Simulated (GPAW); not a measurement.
Records of electronic-structure calculations.

```cif
data_ru7c
_symmetry_space_group_name_H-M 'P 1'
_symmetry_Int_Tables_number 1
_cell_length_a 9.0000
_cell_length_b 9.0000
_cell_length_c 33.9570
_cell_angle_alpha 90.000
_cell_angle_beta 90.000
_cell_angle_gamma 90.000
_cell_volume 2750.52
loop_
_atom_site_label
_atom_site_type_symbol
_atom_site_fract_x
_atom_site_fract_y
_atom_site_fract_z
_atom_site_occupancy
Ru1 Ru 0.50000 0.50000 0.03313 1
Ru2 Ru 0.50000 0.50000 0.09939 1
Ru3 Ru 0.50000 0.50000 0.16565 1
Ru4 Ru 0.50000 0.50000 0.23191 1
Ru5 Ru 0.50000 0.50000 0.29817 1
Ru6 Ru 0.50000 0.50000 0.36443 1
Ru7 Ru 0.50000 0.50000 0.43069 1
C8 C 0.50000 0.50000 0.48174 1
C9 C 0.50000 0.50000 0.51826 1
Ru10 Ru 0.50000 0.50000 0.56931 1
Ru11 Ru 0.50000 0.50000 0.63557 1
Ru12 Ru 0.50000 0.50000 0.70183 1
Ru13 Ru 0.50000 0.50000 0.76809 1
Ru14 Ru 0.50000 0.50000 0.83435 1
Ru15 Ru 0.50000 0.50000 0.90061 1
Ru16 Ru 0.50000 0.50000 0.96687 1
_calc_subject 'The basis that the transmission of C2 in line between two Ru chains needs'
_calc_method 'GPAW LCAO, PAW setups; Landauer transmission from Green's functions with principal layers (ASE), zero bias (and 1 further level or step)'
_calc_program 'GPAW 26.7.0'
_calc_settings_of_one_run 'DZP basis, PBE, grid spacing 0.2 Å, smearing width 0.1 eV, energies (-3, 3, 0.075) eV, broadening 0.0001 eV, 1×1×3 SCF mesh, 10 k-points along the leads, period 11.25 Å, temperature 77 K, bias (0.1, 0.2, 0.5, 1, 1.5, 2) V'
_calc_cost '6 runs, 18 min in all on 1 thread of Arm Neoverse V1, shared host (the runs of this entry)'
_calc_notes 'The geometry was built from estimated bond lengths and not relaxed, so the numbers describe this model structure. The run had no spin polarisation, so a magnetic state, which chains and small molecules with open shells often have, wasn’t tested. The currents use the zero-bias T(E) throughout, which holds only while the bias is small against the distance to the nearest feature.'
_calc_conductance '2.20 G₀'
_calc_transmission_at_the_fermi_level_mean_of_the_spins '2.20'
_calc_thermopower 'about 0 (under 1.5 μV/K)'
```

[Logs are printed without paths, hosts, clocks, repeated set-up lines and the standing remarks that a program may print on its own settings, such as how far it seeks lower states.]

[Hosts, paths, dates, database ids (printed as entryN), source tags and the programs' standing remarks are cut or masked in the printed files.]
